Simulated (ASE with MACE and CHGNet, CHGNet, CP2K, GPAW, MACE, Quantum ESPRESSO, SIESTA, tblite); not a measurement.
## Machine-learned potentials runs on Nb(100)/C(110) interface (80 atoms)

How do the settings of machine-learned potentials change the result for Nb(100)/C(110) interface (80 atoms)? A plane-wave run serves as the yardstick.

Calculated with ASE with MACE and CHGNet; the method is named at each step.

## Step 1: The structure

The cell holds 80 atoms: 20 Nb and 60 C. Its edges and angles: a = 7.134 Å, b = 7.567 Å, c = 24.460 Å, α = 90.0°, β = 90.0°, γ = 90.0°. Bcc Nb(100), 4 repeat layers, 5 surface cells, strained -3.32 and +2.54 %; diamond-structure C(110), 5 layers, 6 cells, -0.00 and -0.00 %; outer planes 2.45 Å apart, 12 Å of vacuum above; not relaxed, displaced by a Gaussian of 0.02 Å. Then every atom was moved at random, 0.02 Å r.m.s. a Cartesian component. Regions: Nb, 20 atoms (20 Nb); C, 60 atoms (60 C). Vacuum lies along c.

The yardstick, on the same geometry:

* method: Kohn-Sham DFT, PBE, SSSP efficiency 1.3.0 pseudopotentials, plane waves (Quantum ESPRESSO 7.5); sssp-pbe-1.3.0-efficiency, cutoffs 45/360 Ry, Γ point
* r.m.s. force component: 1.838 eV/Å
* longest force: 6.633 eV/Å
* time: 4.8 min on 4 MPI ranks of Arm Neoverse V1, shared host
* CPU time: 19 min

## Step 2: MACE MP-0b3 medium potential

Method: machine-learned interatomic potential MACE MP-0b3 medium, trained on PBE(+U) plane-wave data.

Input file run.py:

```python
import numpy as np
from ase.io import read
import mlip  # loads the published weights by name

atoms = read("structure.xyz")
atoms.calc = mlip.calc("mace-mp-0b3-medium")
energy = atoms.get_potential_energy()
forces = atoms.get_forces()
print(f"energy {energy:.6f} eV")
print("forces (eV/A)")
for i, (a, f) in enumerate(zip(atoms, forces)):
    print(f"{i:4d} {a.symbol:2s} {f[0]:10.5f} {f[1]:10.5f} {f[2]:10.5f}")
```

Input file structure.xyz:

```xyz
80
Lattice="7.13400 0.00000 0.00000 0.00000 7.56670 0.00000 0.00000 0.00000 24.45984" Properties=species:S:1:pos:R:3 pbc="T T T"
Nb 4.24609 6.01174 6.00807
Nb 6.42310 5.28723 7.67648
Nb 4.25408 6.04912 9.27199
Nb 3.53404 3.77488 10.92279
Nb 1.41424 4.53351 6.01859
Nb 3.61701 3.79228 7.59625
Nb 1.42709 4.51149 9.32067
Nb 0.73530 2.26713 10.99005
Nb 5.75443 3.05997 5.98752
Nb 0.71347 2.26433 7.62438
Nb 5.71348 3.00617 9.28814
Nb 4.97190 0.74895 10.93795
Nb 2.86701 1.47634 6.00073
Nb 4.95578 0.75274 7.67061
Nb 2.89676 1.55359 9.28593
Nb 2.10660 6.83863 10.96510
Nb 0.05072 7.55089 5.98508
Nb 2.12857 6.83031 7.66351
Nb 7.12565 0.01960 9.33828
Nb 6.39463 5.26726 10.97366
C 6.26593 1.81094 13.45316
C 3.65197 0.59051 13.41133
C 4.47880 0.56387 14.67419
C 5.38952 1.79883 14.70892
C 6.27014 1.84226 15.96053
C 3.62158 0.58248 15.94586
C 4.49513 0.54616 17.16518
C 5.38446 1.79762 17.16543
C 6.33157 1.83265 18.48895
C 3.58755 0.52937 18.40725
C 6.26972 4.33292 13.43848
C 3.61630 3.14056 13.41206
C 4.47873 3.05604 14.67835
C 5.44110 4.37703 14.64900
C 6.25873 4.37590 15.92433
C 3.65625 3.13912 15.98964
C 4.50355 3.09924 17.22437
C 5.34579 4.38127 17.16102
C 6.25416 4.35267 18.43685
C 3.59097 3.09001 18.49311
C 2.62488 1.82910 13.44264
C 0.04644 0.54889 13.38100
C 0.89025 0.59936 14.65903
C 1.84778 1.79679 14.68495
C 2.72048 1.77764 15.95736
C 0.04116 0.53307 15.93999
C 0.95267 0.59686 17.23685
C 1.81282 1.81624 17.21092
C 2.69965 1.83356 18.45324
C 0.01569 0.57916 18.39404
C 6.25588 6.88850 13.37880
C 3.65753 5.61676 13.40644
C 4.53366 5.59111 14.68740
C 5.42170 6.84408 14.66123
C 6.23262 6.84453 15.89865
C 3.63370 5.60927 15.93852
[... 20 atom lines left out ...]
C 0.93998 5.58854 17.14415
C 1.84578 6.88668 17.22168
C 2.67732 6.90840 18.40212
C 0.04081 5.60602 18.44688
```

Command:

```sh
$ OMP_NUM_THREADS=1 python run.py > output.txt
```

The program printed:

```text
energy -699.557422 eV
forces (eV/A)
   0 Nb    0.17457    0.22441   -0.40775
   1 Nb    0.12423    0.19320   -0.70434
   2 Nb    0.03333    0.08225    0.87715
   3 Nb   -0.04090    0.20362    2.48457
   4 Nb    0.02945    0.05620   -0.38724
   5 Nb   -0.37610   -0.10643   -0.48335
   6 Nb   -0.00931    0.18143    0.44788
   7 Nb   -0.31345   -0.08466    2.55687
   8 Nb   -0.04420   -0.21605   -0.36149
   9 Nb    0.01951   -0.07778   -0.60029
  10 Nb    0.04070   -0.01000    0.74262
  11 Nb   -0.06634   -0.03342    2.58980
  12 Nb   -0.00705    0.09764   -0.48186
  13 Nb    0.51151   -0.06995   -1.04917
  14 Nb   -0.43007   -0.27469    0.71872
  15 Nb    0.39145   -0.11378    1.63209
  16 Nb   -0.23795    0.00170   -0.18149
  17 Nb   -0.10057   -0.10399   -0.53370
  18 Nb    0.05681   -0.02709    0.43213
  19 Nb    0.07949    0.20881    2.43455
  20 C     3.35077   -0.47133   -0.84001
  21 C    -3.65620   -0.17507   -1.18956
  22 C     0.83379   -0.59055   -0.33217
  23 C    -0.46923    0.70899   -1.25262
[...]
72 C     0.99311    0.56521    0.91943
  73 C    -0.36977   -0.32257   -1.70232
  74 C     0.47598    0.29755   -1.70679
  75 C    -0.75962    0.31687   -1.43439
  76 C     0.46917    0.69459    2.27805
  77 C    -1.66222   -0.54332    0.40388
  78 C     6.12214   -1.33391    0.61298
  79 C    -5.31241   -0.09734   -0.75361
```

Banners, paths, timers and routine set-up lines are dropped from the logs unmarked, and long logs keep their key lines alone; longer cuts are marked.

Numbers from this run, and their distance from the reference:

```yaml
r_m_s_force_component: 1.681 eV/Å
r_m_s_difference_of_force_components: 466.2 meV/Å
longest_difference_of_force_vectors: 2350 meV/Å
force_difference_over_r_m_s_force: 25.36 %
slope_of_forces_against_the_reference_s: 0.8858
correlation_of_force_components: 0.9688
```

Length of the force difference by element (eV/Å):

```csv
element,atoms,mean,most
C,60,0.68,1.4
Nb,20,0.81,2.4
```

A closer look about C37, picked at random: 9 atoms, nearest first, numbered in the order of the input, with positions taken from that point.

```csv
atom,x,y,z,distance (Å),bonds,Fx,Fy,Fz (eV/Å)
C37,0.00,0.00,0.00,0.00,4,0.62,-0.34,0.79
C36,-0.85,0.04,-1.23,1.50,4,-0.99,-2.99,-1.27
C38,0.84,1.28,-0.06,1.54,4,0.76,-0.70,2.12
C40,-0.91,-0.01,1.27,1.56,3,-4.98,-0.40,-1.11
C28,0.88,-1.30,-0.06,1.57,4,-0.49,1.23,2.31
C39,1.75,1.25,1.21,2.47,3,5.50,0.17,-0.87
C65,-1.73,1.19,-1.33,2.48,4,-0.94,2.15,1.66
C69,-1.83,1.21,1.20,2.50,3,5.60,0.99,-0.44
C25,1.77,-1.26,-1.26,2.51,4,0.53,-0.79,-0.44
```

Atoms are counted from 1 here, from 0 in the log.

Forces lie 25 % from the reference's.

## Step 3: CHGNet 0.3.0 potential

Method: machine-learned interatomic potential CHGNet 0.3.0, trained on PBE(+U) plane-wave data.

run.py, as its differences from that of step 2:

```diff
@@ -5,3 +5,3 @@
 atoms = read("structure.xyz")
-atoms.calc = mlip.calc("mace-mp-0b3-medium")
+atoms.calc = mlip.calc("chgnet-0.3.0")
 energy = atoms.get_potential_energy()
```

structure.xyz is that of step 2.

The program printed:

```text
CHGNet v0.3.0 initialized with 412,525 parameters
CHGNet will run on cpu
energy -712.219116 eV
forces (eV/A)
   0 Nb    0.16380    0.20897    0.23016
   1 Nb    0.03952    0.22192   -0.39562
   2 Nb    0.06025    0.03096    0.44673
   3 Nb   -0.15663    0.18140    2.51079
   4 Nb    0.06393    0.03167    0.22680
   5 Nb   -0.29367   -0.10764   -0.20998
   6 Nb   -0.03182    0.15864    0.15675
   7 Nb   -0.43296   -0.17475    2.24847
   8 Nb   -0.07474   -0.20289    0.27587
   9 Nb    0.05720   -0.07436   -0.23590
  10 Nb    0.09680    0.07213    0.34510
  11 Nb    0.03124   -0.07875    2.02150
  12 Nb    0.00819    0.11579    0.22036
  13 Nb    0.42011   -0.08567   -0.65487
  14 Nb   -0.34289   -0.16292    0.28396
  15 Nb    0.55889   -0.07387    1.87293
  16 Nb   -0.24586   -0.00430    0.51005
  17 Nb   -0.09413   -0.11735   -0.30812
  18 Nb   -0.00484   -0.09429    0.12011
  19 Nb    0.21252    0.11494    2.23995
  20 C     4.46204   -0.04985   -0.71487
  21 C    -4.62828   -0.55422   -0.36584
  22 C     0.89107   -0.58257   -0.82367
  23 C    -0.38068    0.58755   -1.60093
[...]
72 C     0.81925    0.54427    0.73053
  73 C    -0.39439   -0.24400   -1.85607
  74 C     0.10656    0.29369   -1.46198
  75 C    -0.28698    0.30971   -1.64574
  76 C     0.01658    0.78664    3.05787
  77 C    -1.35627   -0.60321    0.47716
  78 C     6.02373   -1.30205    0.59056
  79 C    -5.01738    0.06006   -1.71463
```

Numbers from this run, and their distance from the reference:

```yaml
r_m_s_force_component: 1.798 eV/Å
r_m_s_difference_of_force_components: 630.6 meV/Å
longest_difference_of_force_vectors: 2171 meV/Å
force_difference_over_r_m_s_force: 34.31 %
slope_of_forces_against_the_reference_s: 0.9195
correlation_of_force_components: 0.9401
```

Against the first run (25 %), the force difference from the reference is 34 %.

## Step 4: CHGNet r2SCAN potential

Method: machine-learned interatomic potential CHGNet r2SCAN, trained on r2SCAN plane-wave data.

run.py, as its differences from that of step 3:

```diff
@@ -5,3 +5,3 @@
 atoms = read("structure.xyz")
-atoms.calc = mlip.calc("chgnet-0.3.0")
+atoms.calc = mlip.calc("chgnet-r2scan")
 energy = atoms.get_potential_energy()
```

structure.xyz is that of step 3.

The program printed:

```text
CHGNet vr2scan initialized with 412,525 parameters
CHGNet will run on cpu
energy -1058.961060 eV
forces (eV/A)
   0 Nb    0.18651    0.22838    0.42151
   1 Nb    0.07885    0.17502   -0.29482
   2 Nb    0.06357    0.04636    0.25876
   3 Nb   -0.18579    0.17419    2.07367
   4 Nb    0.02599    0.06410    0.42280
   5 Nb   -0.28531   -0.14959   -0.09324
   6 Nb   -0.01361    0.09937    0.01312
   7 Nb   -0.33803   -0.18331    1.96692
   8 Nb   -0.08607   -0.17792    0.47450
   9 Nb    0.03179   -0.07729   -0.18714
  10 Nb    0.08067    0.04306    0.17808
  11 Nb   -0.05065   -0.06098    1.75663
  12 Nb    0.01192    0.09556    0.43891
  13 Nb    0.38164   -0.05166   -0.52763
  14 Nb   -0.25511   -0.14779    0.14149
  15 Nb    0.54270   -0.06084    1.48808
  16 Nb   -0.25268   -0.02204    0.71434
  17 Nb   -0.07652   -0.08935   -0.20825
  18 Nb   -0.00447   -0.04746    0.03409
  19 Nb    0.16068    0.07292    1.73281
  20 C     3.49433   -0.16614   -0.55386
  21 C    -4.18779   -0.10237   -0.59620
  22 C     0.90872   -0.53852   -0.60067
  23 C    -0.14912    0.54315   -1.47070
[...]
72 C     0.73282    0.47186    1.01696
  73 C    -0.30824   -0.15801   -1.79565
  74 C    -0.00610    0.38489   -1.41860
  75 C    -0.27441    0.29247   -1.80642
  76 C    -0.23498    0.75270    3.15101
  77 C    -1.19486   -0.59207    0.16656
  78 C     5.38271   -1.66349    0.72633
  79 C    -4.25240   -0.02686   -1.69049
```

Against the reference:

```
r.m.s. force component                  : 1.59 eV/Å
r.m.s. difference of force components   : 694.6 meV/Å
longest difference of force vectors     : 2569 meV/Å
force difference over r.m.s. force      : 37.79 %
slope of forces against the reference's : 0.8028
correlation of force components         : 0.928
```

Against the first run (25 %), the force difference from the reference is 38 %; this potential was trained at another functional than the reference's, which explains only part of so large a difference.

## Step 5: Side by side

Differences are against the plane-wave reference, forces as r.m.s. over components; share is that over the reference's r.m.s. force, slope the least-squares factor from reference forces to these. Total energies of different programs have different zeros and aren't compared.

```csv
run,"Δ force, r.m.s. (meV/Å)",share (%),slope,cores,CPU time,memory (GiB)
reference,-,-,-,4,19 min,2.7
MACE MP-0b3 medium potential,466,25.4,0.886,1,-,-
CHGNet 0.3.0 potential,631,34.3,0.919,1,-,-
CHGNet r2SCAN potential,695,37.8,0.803,1,-,-
```

CPU time is summed over cores on a shared host, where runs went side by side, so it is rough. Memory under MPI is the largest rank's times the ranks.

A second geometry, displaced anew (every atom was moved at random, 0.04 Å r.m.s. a Cartesian component), gives an energy difference that all programs can be tested on. The reference puts it at 39.27 meV/atom.

```csv
run,energy less the first geometry's (meV/atom),error (meV/atom),force share at the second geometry (%)
MACE MP-0b3 medium potential,38.76,-0.519,25.1
CHGNet 0.3.0 potential,40.78,1.50,29.3
CHGNet r2SCAN potential,47.03,7.75,34.0
```

## Step 6: Results

```json
{"nearest in forces": "MACE MP-0b3 medium potential, 25 %"}
```

Machine-learned potentials differ by 25 % (MACE MP-0b3 medium potential) to 38 % (CHGNet r2SCAN potential); they were trained on other programs' data, some at another functional. The energy difference between the two geometries, 39.3 meV/atom in the reference, is met best by MACE MP-0b3 medium potential (-0.519) and worst by CHGNet r2SCAN potential (+7.75). Machine-learned potentials mimic data converged in k, so the reference's own k-point error enters their differences. The host structure and its lattice constant were typed by rule, without a check against the phase diagram. The electronic-structure runs sample only Γ, in a cell whose shortest periodic width is 7 Å, which is coarse for a cell with partly filled levels.

[Also dropped from logs without a mark: logging warnings of Python, and SIESTA's first energy breakdown and zero terms.]

[Logs are printed without paths, hosts, clocks, repeated set-up lines and the standing remarks that a program may print on its own settings, such as how far it seeks lower states.]

[Hosts, paths, dates, database ids (printed as entryN), source tags and the programs' standing remarks are cut or masked in the printed files.]
